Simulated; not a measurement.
# Simulated STM of Pt(111)-(2x2)-Tl surface alloy, part 2 of 3

Aim: Tersoff-Hamann images and vacuum spectra of Pt(111)-(2x2)-Tl surface alloy.

Plane-wave DFT, PBE, built-in PAW (the session's first sound run).

So far, work function, upper face (eV): step 2 (relaxing the slab) 4.57.

### 3. Band densities for the images

This step: plane-wave DFT, PBE, built-in PAW; Tersoff-Hamann images.

In the Tersoff-Hamann model the current follows the density of the states between the Fermi level and the bias, at the tip's place. That density is a faint tail, so the mesh is dense, empty bands are added and converged tightly, and narrow windows give the spectrum.

input.yaml

```yaml
crystal:
  lattice:
    - [5.5437171645, 0.0, 0.0]
    - [2.7718585823, 4.8009998959, 0.0]
    - [0.0, 0.0, 24.2336391657]
  atoms:
    - { symbol: Pt, position: [0.0, 0.0, 0.3507521071] }
    - { symbol: Pt, position: [0.0, 0.5, 0.3507521071] }
    - { symbol: Pt, position: [0.5, 0.0, 0.3507521071] }
    - { symbol: Pt, position: [0.5, 0.5, 0.3507521071] }
    - { symbol: Pt, position: [0.1666666667, 0.1666666667, 0.4441434892] }
    - { symbol: Pt, position: [0.1666666667, 0.6666666667, 0.4441434892] }
    - { symbol: Pt, position: [0.6666666667, 0.1666666667, 0.4441434892] }
    - { symbol: Pt, position: [0.6666666667, 0.6666666667, 0.4441434892] }
    - { symbol: Pt, position: [0.3351479517, 0.3351479517, 0.5402977845] }
    - { symbol: Pt, position: [0.3351479517, 0.8297040966, 0.5402977845] }
    - { symbol: Pt, position: [0.8297040966, 0.3351479517, 0.5402977845] }
    - { symbol: Pt, position: [0.8333333333, 0.8333333333, 0.5392559854] }
    - { symbol: Pt, position: [-0.0005146792, -0.0005146792, 0.6333756527] }
    - { symbol: Pt, position: [-0.0005146792, 0.5010293584, 0.6333756527] }
    - { symbol: Pt, position: [0.5010293584, -0.0005146792, 0.6333756527] }
    - { symbol: Tl, position: [0.5, 0.5, 0.6724387433] }
kpoints:
  mp_grid: { grid: [12, 12, 1] }
hamiltonian:
  xc: pbe
scf:
  occupations: { method: fermi_dirac, width: 0.05 }
  convergence: { dr2_threshold: 1.0e-09 }
  n_extra_bands: 31
efield:
  axis: 3
  dipole_correction: true
  ramp_position: 0.97
  ramp_width: 0.06
output:
  band_densities:
    - { e_range: [-0.05, 0] }
    - { e_range: [-0.4, 0] }
    - { e_range: [-1.2, 0] }
    - { e_range: [0, 0.05] }
    - { e_range: [0, 0.4] }
    - { e_range: [0, 1.2] }
    - { e_range: [-2.0, -1.8] }
    - { e_range: [-1.8, -1.6] }
    - { e_range: [-1.6, -1.4] }
    - { e_range: [-1.4, -1.2] }
    - { e_range: [-1.2, -1.0] }
    - { e_range: [-1.0, -0.8] }
    - { e_range: [-0.8, -0.6] }
    - { e_range: [-0.6, -0.4] }
    - { e_range: [-0.4, -0.2] }
    - { e_range: [-0.2, 0.0] }
    - { e_range: [0.0, 0.2] }
    - { e_range: [0.2, 0.4] }
    - { e_range: [0.4, 0.6] }
    - { e_range: [0.6, 0.8] }
    - { e_range: [0.8, 1.0] }
    - { e_range: [1.0, 1.2] }
    - { e_range: [1.2, 1.4] }
    - { e_range: [1.4, 1.6] }
    - { e_range: [1.6, 1.8] }
    - { e_range: [1.8, 2.0] }
  band_residual_tolerance: 0.0001
  dos: { projected: true, e_range: [-5, 4] }
  write_potential: true
  write_density: true
  volumetric_format: npy
```

Command:

```console
$ dft run input.yaml --threads 4 --pin off --max-ram 12288MiB --backend cpu --events-out ev --progress --plain --runs-dir out
```

Numbers of over 12 decimals in the logs are rounded to 6 here.

Log:

```text
[...]
Crystal: 16 atoms, lattice volume = 644.988 Å³
Basis set: ecut = 420 eV, 12645 PW (Γ)
Bands: 173, of which v1, the nominal top of the filled ones, is band 142 counted from 1 (141 counted from 0)
Symmetry: 6 space group operations
[...]
k-points: 19 of 144 (time reversal used)
[...]
SCF iter   1: F=—  HF=-199285.923984 eV  |F-HF|=—  |Δ(HF+E_count)|=         —  Δρ=8.17e-3  dr2=4.80e0  ethr=1.77e-3  p=0.105 e·Å  D=2.94e-2 V/Å  ΔV_dip=-0.71 eV  dr2_dipole=1.63e0  V_vac-E_F(+/−)=4.51/5.22 eV  ⟨swp⟩=7.9  Hψ=13709  notcnv=0  defer=287
[...]
SCF iter  14: F=-199285.866066 eV  HF=-199285.866066 eV  |F-HF|=1.31e-9  |Δ(HF+E_count)|=  8.44e-10  Δρ=1.73e-7  dr2=9.93e-10  ethr=1.00e-12  p=0.165 e·Å  D=4.63e-2 V/Å  ΔV_dip=-1.12 eV  dr2_dipole=2.69e-10  V_vac-E_F(+/−)=4.56/5.68 eV  ⟨swp⟩=18.2  Hψ=15756  notcnv=0
SCF 1 converged in 14 iterations: F = -199285.866066 eV  dr2 = 9.93e-10
[...]
WARN: The output density's exchange-correlation potential varies sharply where the density is thin. Do not read a vacuum level from v_tot or v_xc, or from such a field of the output density. On a cell that repeats whose density bears no net charge and no dipole along the vacuum's axis use v_es (v_loc + v_h of the components); under efield.dipole_correction with no amplitude use v_es + v_field, which holds any externa [...]
SCF converged after 14 iterations
Free energy (F): -199285.866066 eV
[...]
Internal energy: -199285.648564 eV  (E = F + TS)
E sigma→0 (E₀):  -199285.757315 eV
Entropy (-TS):   -0.217502 eV (-13.594 meV/atom)
Fermi energy:    5.460220 eV
Dipole field:    D = 0.046319 V/Å  (p = 0.165100 e·Å, saw-weighted, corrected)
Work function:   Φ+ = 4.5622 eV   Φ− = 5.6847 eV
[...]
--- Band table (eV; the first three rows and the last of 19) ---
  k-point 0: bands = [... 138 lower, 5.7994, 5.7994, 5.8025, 6.0545, 6.0545, 6.0545, 6.2184, 6.2488, ... 27 higher]
  k-point 1: bands = [... 138 lower, 5.6926, 5.7442, 5.8294, 5.8938, 5.9225, 5.9764, 6.0471, 6.0683, ... 27 higher]
  k-point 2: bands = [... 138 lower, 5.4240, 5.4383, 5.5868, 5.6627, 5.7009, 5.7688, 5.8659, 6.0537, ... 27 higher]
  k-point 18: bands = [... 138 lower, 5.0211, 5.0506, 5.0604, 5.1111, 5.1426, 5.2042, 5.2723, 5.2822, ... 27 higher]
--- Band densities, each state counted as filled ---
  window                                       electrons  max residual (eV)  cut levels
  e_range: [-0.05, 0]                           1.361111             2.7e-6           0
  e_range: [-0.4, 0]                           11.416667             2.7e-6           0
  e_range: [-1.2, 0]                           30.263889             2.7e-6           0
  e_range: [0, 0.05]                            1.416667             4.3e-6           0
  e_range: [0, 0.4]                             8.041667             1.7e-5           0
  e_range: [0, 1.2]                            12.736111             1.7e-5           0
  e_range: [-2, -1.8]                           4.041667             1.5e-6           0
  e_range: [-1.8, -1.6]                         3.861111             1.0e-6           0
  e_range: [-1.6, -1.4]                         4.583333             1.9e-6           0
  e_range: [-1.4, -1.2]                         5.263889             2.0e-6           0
  e_range: [-1.2, -1]                           5.111111             2.2e-6           0
  e_range: [-1, -0.8]                           4.986111             2.2e-6           0
  e_range: [-0.8, -0.6]                         4.527778             1.9e-6           0
  e_range: [-0.6, -0.4]                         4.222222             2.0e-6           0
  e_range: [-0.4, -0.2]                         5.652778             2.2e-6           0
  e_range: [-0.2, 0]                            5.763889             2.7e-6           0
  e_range: [0, 0.2]                             4.722222             1.4e-5           0
  e_range: [0.2, 0.4]                           3.319444             1.7e-5           0
  e_range: [0.4, 0.6]                           1.486111             1.3e-5           0
  e_range: [0.6, 0.8]                           1.958333             1.2e-5           0
  e_range: [0.8, 1]                             0.583333             7.7e-6           0
  e_range: [1, 1.2]                             0.666667             1.3e-5           0
  e_range: [1.2, 1.4]                           1.166667             5.7e-6           0
  e_range: [1.4, 1.6]                           1.250000             5.3e-6           0
  e_range: [1.6, 1.8]                           0.652778             5.2e-6           0
  e_range: [1.8, 2]                             0.569444             3.1e-5           0
```

Wall time 99 s (4 threads of Arm Neoverse V2, shared host); peak memory 3.5 GiB; 6.5 min of CPU time.

Reading the cycles: dr2 is the Hartree energy of the density residual (eV), the measure of convergence; HF is the Harris–Foulkes estimate of the energy, which meets the free energy F at convergence.

Numbers from this step:

| Quantity | Value |
| --- | --- |
| energy at zero smearing | -199285.7573 eV |
| work function, upper face | 4.562 eV |
| work function, lower face | 5.685 eV |
| dipole along the normal | 0.1651 e·Å |
| decay constant at -0.05 V | 1.150 Å⁻¹ |
| decay constant at -0.4 V | 1.209 Å⁻¹ |
| decay constant at -1.2 V | 1.250 Å⁻¹ |
| decay constant at +0.05 V | 1.246 Å⁻¹ |
| decay constant at +0.4 V | 1.185 Å⁻¹ |
| decay constant at +1.2 V | 1.107 Å⁻¹ |
| step between the vacuum levels | -1.122 eV |

Tip height over the top atom over a1 and a2. Constant current at the density 9.417e-07 e/Å^3, sample bias +0.05 V.

Ten even steps from '0' (2.57 Å) to '9' (3.98 Å):
```
33344444433322111122
23445555544322100012
23456666665432100001
24566777776654210001
24567788887765421001
24567888888876542111
24567889999887654222
23567889999988765322
33467889999998876433
33456789999999876543
33346788999999887643
32345678899999887654
32234567889999887654
32123456788888887654
31111345677888877654
31000134566777776654
32100123445666666544
32110112334455555443
32221122233334444333
33333333333322222223
```
Columns: a1 from 0 to 0.95; rows upwards: a2 from 0 to 0.95.

Tip height over the top atom over a1 and a2. Constant current at the density 1.451e-05 e/Å^3, sample bias +0.4 V.

Values in Å, 12 rows by 16 columns, each cell a mean:
```
3.20 3.25 3.29 3.32 3.34 3.34 3.32 3.29 3.24 3.20 3.17 3.14 3.12 3.12 3.13 3.16
3.21 3.29 3.37 3.44 3.49 3.51 3.50 3.46 3.39 3.31 3.23 3.16 3.10 3.08 3.09 3.13
3.22 3.33 3.44 3.53 3.62 3.65 3.66 3.64 3.58 3.49 3.38 3.27 3.16 3.11 3.09 3.13
3.22 3.33 3.46 3.58 3.70 3.76 3.79 3.79 3.75 3.68 3.58 3.46 3.31 3.21 3.15 3.14
3.21 3.31 3.44 3.57 3.71 3.79 3.85 3.87 3.85 3.80 3.72 3.62 3.46 3.33 3.23 3.18
3.20 3.26 3.38 3.52 3.67 3.77 3.85 3.89 3.90 3.87 3.81 3.73 3.59 3.45 3.31 3.22
3.20 3.21 3.28 3.40 3.56 3.68 3.78 3.85 3.88 3.88 3.85 3.78 3.67 3.54 3.40 3.28
3.20 3.16 3.19 3.27 3.42 3.55 3.66 3.75 3.81 3.83 3.81 3.77 3.68 3.57 3.44 3.31
3.20 3.13 3.12 3.16 3.26 3.38 3.50 3.60 3.68 3.72 3.73 3.70 3.64 3.55 3.44 3.32
3.20 3.13 3.09 3.09 3.14 3.21 3.30 3.39 3.48 3.54 3.56 3.56 3.53 3.47 3.39 3.30
3.19 3.15 3.12 3.11 3.12 3.15 3.19 3.25 3.31 3.35 3.38 3.40 3.39 3.36 3.31 3.26
3.20 3.19 3.18 3.18 3.18 3.19 3.19 3.20 3.21 3.22 3.23 3.24 3.24 3.23 3.22 3.21
```
Columns: a1 from 0 to 0.95; rows upwards: a2 from 0 to 0.95.

Tip height over the top atom over a1 and a2. Constant current at the density 5.266e-05 e/Å^3, sample bias +1.2 V.

Values in Å, 12 rows by 16 columns, each cell a mean:
```
3.33 3.35 3.37 3.39 3.40 3.40 3.39 3.37 3.35 3.33 3.31 3.30 3.29 3.29 3.30 3.31
3.34 3.38 3.42 3.46 3.50 3.51 3.50 3.48 3.43 3.39 3.35 3.31 3.29 3.28 3.28 3.30
3.34 3.40 3.46 3.53 3.58 3.61 3.62 3.60 3.56 3.50 3.43 3.37 3.31 3.29 3.28 3.30
3.34 3.40 3.48 3.56 3.65 3.70 3.72 3.72 3.69 3.64 3.56 3.48 3.39 3.34 3.31 3.30
3.34 3.39 3.46 3.56 3.65 3.72 3.77 3.78 3.77 3.73 3.67 3.59 3.48 3.40 3.34 3.32
3.33 3.36 3.43 3.51 3.62 3.71 3.77 3.80 3.81 3.79 3.74 3.67 3.56 3.47 3.39 3.34
3.32 3.32 3.37 3.44 3.54 3.64 3.71 3.77 3.80 3.80 3.77 3.71 3.62 3.53 3.44 3.36
3.32 3.30 3.31 3.36 3.45 3.53 3.62 3.69 3.74 3.75 3.74 3.70 3.63 3.55 3.46 3.38
3.32 3.28 3.27 3.30 3.35 3.42 3.50 3.57 3.63 3.66 3.67 3.65 3.60 3.54 3.46 3.38
3.31 3.28 3.26 3.26 3.28 3.33 3.38 3.43 3.49 3.53 3.55 3.55 3.52 3.48 3.43 3.37
3.32 3.29 3.27 3.27 3.27 3.29 3.32 3.35 3.39 3.41 3.43 3.44 3.43 3.41 3.39 3.35
3.32 3.31 3.31 3.31 3.31 3.31 3.31 3.32 3.33 3.34 3.35 3.35 3.35 3.35 3.34 3.33
```
Columns: a1 from 0 to 0.95; rows upwards: a2 from 0 to 0.95.

Tip height over the top atom over a1 and a2. Constant current at the density 9.924e-06 e/Å^3, sample bias -0.4 V.

Ten even steps from '_' (3.25 Å) to '@' (3.77 Å):
```
::::::::::::::::::::::::::::........::::
::::------------------::::::..........::
::----================----::............
::----==++++++++++++++==----::..........
::--====++****####****++====--::........
::--==++****####%%####****++==--::......
::--==++**##%%%%%%%%%%%%##**++==--::::::
::----==**##%%%%@@@@@@%%%%##**==----::::
::::--==++**%%%%@@@@@@@@%%%%**++==--::::
::::--==++**##%%@@@@@@@@@@%%##**++==--::
::::::--==++**##%%@@@@@@@@%%##**++==--::
::..::::--==++##%%%%@@@@@@%%%%##++==--::
........::--==++####%%%%%%%%####++==--::
....__....::--==++**##%%%%%%##**++==--::
..________..::--==++****####****++==--::
..__________..::--==++++******++++==--::
....________....::--======++++======--::
::..__________..::::------======------::
::......____......::::::------------::::
::::::..........::::::::::::::::::::::::
```
Columns: a1 from 0 to 0.95; rows upwards: a2 from 0 to 0.95.

Density over a1 and a2. Constant height 3.5 Å over the top atom, sample bias -0.05 V.

Ten even steps from '_' (1.29 × 1e-6 e/Å³) to '@' (2.75 × 1e-6 e/Å³):
```
..........................____________..
..........................______________
......::::::::::::::::......____________
....::::--------------::::....__________
....::::--====++++====--::::....________
....::::--==++******++==--::::....______
....::::==++**########**++==::::....____
....::::--++**##%%@@%%##**++--::::......
......::--==**##@@@@@@@@##**==--::......
......::--==++##%%@@@@@@%%##++==--::....
........::--==**##@@@@@@@@##**==--::....
______....::--++**##%%@@%%##**++--::....
________....::--++**########**++--::....
__________....::--==++******++==--::....
____________....::--====++++====--::....
______________....::------==------::....
________________....::::::::::::::::....
__________________......::::::::::......
..________________......................
....______________......................
```
Columns: a1 from 0 to 0.95; rows upwards: a2 from 0 to 0.95.

Local density of states 4 A over the top atom against energy, zero at the Fermi level; values in e/(Å³ eV):

| energy (eV) | mean over the cell | over Tl (atom 16) | over Pt (atom 13) |
| --- | --- | --- | --- |
| -1.90 | 2.9e-6 | 4.1e-6 | 2.5e-6 |
| -1.70 | 5.4e-6 | 7.5e-6 | 4.7e-6 |
| -1.50 | 4.7e-6 | 9.7e-6 | 3.3e-6 |
| -1.30 | 5.0e-6 | 8.1e-6 | 4.1e-6 |
| -1.10 | 4.8e-6 | 1.0e-5 | 3.3e-6 |
| -0.90 | 5.4e-6 | 1.2e-5 | 3.6e-6 |
| -0.70 | 6.9e-6 | 8.6e-6 | 6.4e-6 |
| -0.50 | 5.6e-6 | 1.2e-5 | 3.8e-6 |
| -0.30 | 6.6e-6 | 1.3e-5 | 5.0e-6 |
| -0.10 | 8.3e-6 | 1.4e-5 | 6.7e-6 |
| -0.03 | 1.1e-5 | 1.5e-5 | 9.6e-6 |
| 0.03 | 5.4e-6 | 1.8e-5 | 2.0e-6 |
| 0.10 | 9.8e-6 | 2.5e-5 | 5.5e-6 |
| 0.30 | 1.2e-5 | 3.2e-5 | 7.4e-6 |
| 0.50 | 7.1e-6 | 1.0e-5 | 6.3e-6 |
| 0.70 | 2.9e-5 | 5.1e-5 | 2.3e-5 |
| 0.90 | 1.4e-5 | 2.3e-5 | 1.2e-5 |
| 1.10 | 1.5e-5 | 2.7e-5 | 1.2e-5 |
| 1.30 | 3.9e-5 | 8.3e-5 | 2.6e-5 |
| 1.50 | 3.5e-5 | 5.7e-5 | 2.8e-5 |
| 1.70 | 6.0e-5 | 1.5e-4 | 3.5e-5 |
| 1.90 | 3.4e-5 | 5.8e-5 | 2.7e-5 |

States from 0 to 0.4 eV. Planar mean of the window's density against height over the top atom:

| height over the top atom (Å) | planar mean of the window's density (e/Å³) |
| --- | --- |
| 1.50 | 0.00129 |
| 1.75 | 7.8e-4 |
| 2.00 | 4.5e-4 |
| 2.25 | 2.6e-4 |
| 2.50 | 1.5e-4 |
| 2.75 | 8.4e-5 |
| 3.00 | 4.7e-5 |
| 3.25 | 2.6e-5 |
| 3.50 | 1.5e-5 |
| 3.75 | 8.0e-6 |
| 4.00 | 4.4e-6 |
| 4.25 | 2.5e-6 |
| 4.50 | 1.4e-6 |
| 4.75 | 7.5e-7 |
| 5.00 | 4.1e-7 |
| 5.25 | 2.3e-7 |
| 5.50 | 1.3e-7 |
| 5.75 | 7.0e-8 |
| 6.00 | 3.9e-8 |
| 6.25 | 2.2e-8 |
| 6.50 | 1.2e-8 |

Projected DOS per atom over height of the atomic layer and energy from the Fermi level. Layers: Pt4 Pt4 Pt4 Pt3 Tl from below.

Ten even steps from '_' (0.09 states/eV) to '@' (2.51 states/eV), each cell a mean:
```
________..
________--
________--
________::
________::
________::
________..
________..
::..::....
**##**==..
####**++..
**====**..
##====@@..
**==++**..
**--**##..
++--==##::
%%++==%%..
@@####%%..
********..
==****==__
==++****__
----++--__
```
Columns: height of the atomic layer (Å) from 8.5 to 16.3 (not evenly spaced); rows upwards: energy from the Fermi level (eV) from -4.97 to 3.92.

Band density in the ca plane at fractional y = 0.500, with atoms of Pt and Tl within 0.2 Å of it.

Values in units of 1e-2 Å⁻³, 8 rows by 16 columns, each cell a mean:
```
2.2 1.6 0.1 0.1 0.0 0.2 0.2 1.2 1.0 0.1 0.0 0.0 0.0 0.0 0.0 0.0
0.3 0.2 0.4 0.8 0.3 0.9 0.2 0.1 0.2 0.1 0.0 0.0 0.0 0.0 0.0 0.0
0.6 0.5 0.4 0.6 0.2 0.7 0.1 0.0 0.1 0.1 0.0 0.0 0.0 0.0 0.0 0.0
2.8 2.2 0.1 0.1 0.0 0.1 0.0 0.0 0.0 0.1 0.0 0.0 0.0 0.0 0.0 0.0
2.3 1.8 0.1 0.1 0.0 0.1 0.1 0.0 0.1 0.1 0.0 0.0 0.0 0.0 0.0 0.0
0.3 0.2 0.5 0.9 0.3 0.9 0.2 0.0 0.1 0.1 0.0 0.0 0.0 0.0 0.0 0.0
0.6 0.4 0.3 0.6 0.2 0.7 0.2 0.3 0.3 0.1 0.0 0.0 0.0 0.0 0.0 0.0
2.5 1.8 0.1 0.1 0.0 0.1 0.2 1.8 1.2 0.1 0.0 0.0 0.0 0.0 0.0 0.0
```
Columns run along c (16.0 Å, from fractional 0.32 to 0.98 of the cell), rows up along a (5.5 Å). Atoms in or near the plane, at fractional coordinates: Pt at (0.35, 0.00), Pt at (0.35, 0.50), Pt at (0.63, 0.00), Tl at (0.67, 0.50).

Band density in the ca plane at fractional y = 0.500, with atoms of Pt and Tl within 0.2 Å of it.

Values in Å⁻³, 8 rows by 16 columns, each cell a mean:
```
0.18 0.14 0.01 0.01 0.00 0.02 0.02 0.13 0.11 0.01 0.00 0.00 0.00 0.00 0.00 0.00
0.02 0.01 0.04 0.06 0.02 0.08 0.02 0.01 0.02 0.00 0.00 0.00 0.00 0.00 0.00 0.00
0.05 0.03 0.03 0.05 0.01 0.06 0.01 0.00 0.01 0.01 0.00 0.00 0.00 0.00 0.00 0.00
0.26 0.22 0.01 0.01 0.00 0.01 0.00 0.00 0.00 0.01 0.00 0.00 0.00 0.00 0.00 0.00
0.19 0.15 0.01 0.01 0.00 0.01 0.01 0.00 0.01 0.01 0.00 0.00 0.00 0.00 0.00 0.00
0.02 0.01 0.04 0.07 0.02 0.08 0.02 0.00 0.01 0.00 0.00 0.00 0.00 0.00 0.00 0.00
0.05 0.03 0.03 0.05 0.01 0.06 0.01 0.03 0.03 0.01 0.00 0.00 0.00 0.00 0.00 0.00
0.24 0.20 0.01 0.01 0.00 0.01 0.02 0.18 0.14 0.01 0.00 0.00 0.00 0.00 0.00 0.00
```
Columns run along c (16.0 Å, from fractional 0.32 to 0.98 of the cell), rows up along a (5.5 Å). Atoms in or near the plane, at fractional coordinates: Pt at (0.35, 0.00), Pt at (0.35, 0.50), Pt at (0.63, 0.00), Tl at (0.67, 0.50).

Band density in the ca plane at fractional y = 0.500, with atoms of Pt and Tl within 0.2 Å of it.

Ten steps, logarithmic in the rise over the least value, from '0' (0.00 × 1e-1 Å⁻³) to '9' (9.66 × 1e-1 Å⁻³), each cell a mean:
```
89998411221011221258998753200000000000000000
77876323443123443236887643100000000000000000
45543245664235665324565432100000000000000000
33322246765335676422333222100000000000000000
45543245664235665421111222210000000000000000
78876323443123443321011222211000000000000000
89998411221011222211001222221000000000000000
99998511111001111110001221221000000000000000
88887312332112333211001222211000000000000000
56664235554224554321111222210000000000000000
33332246665335666421222222110000000000000000
33332246665335665323454322100000000000000000
66664234554224554235787542100000000000000000
88887312332112332147898753100000000000000000
99998411111001111269999863200000000000000000
```
Columns run along c (16.0 Å, from fractional 0.32 to 0.98 of the cell), rows up along a (5.5 Å). Atoms in or near the plane, at fractional coordinates: Pt at (0.35, 0.00), Pt at (0.35, 0.50), Pt at (0.63, 0.00), Tl at (0.67, 0.50).

By hand: a state at energy E under a flat barrier decays with κ = 0.512 √(barrier in eV) Å⁻¹. For the window at +0.05 V the mean barrier is 4.56 − (+0.03) = 4.54 eV, so κ = 1.09 Å⁻¹ for states at the zone centre; the fit gives 1.25 Å⁻¹. It is larger, as for states with momentum along the surface, which decay faster.

Over the biases and setpoints the corrugation runs from 0.32 to 1.4 Å.

[end of part 2 of 3]

[Logs are printed without paths, hosts, clocks, repeated set-up lines and the standing remarks that a program may print on its own settings, such as how far it seeks lower states.]

[Hosts, paths, dates, database ids (printed as entryN), source tags and the programs' standing remarks are cut or masked in the printed files.]
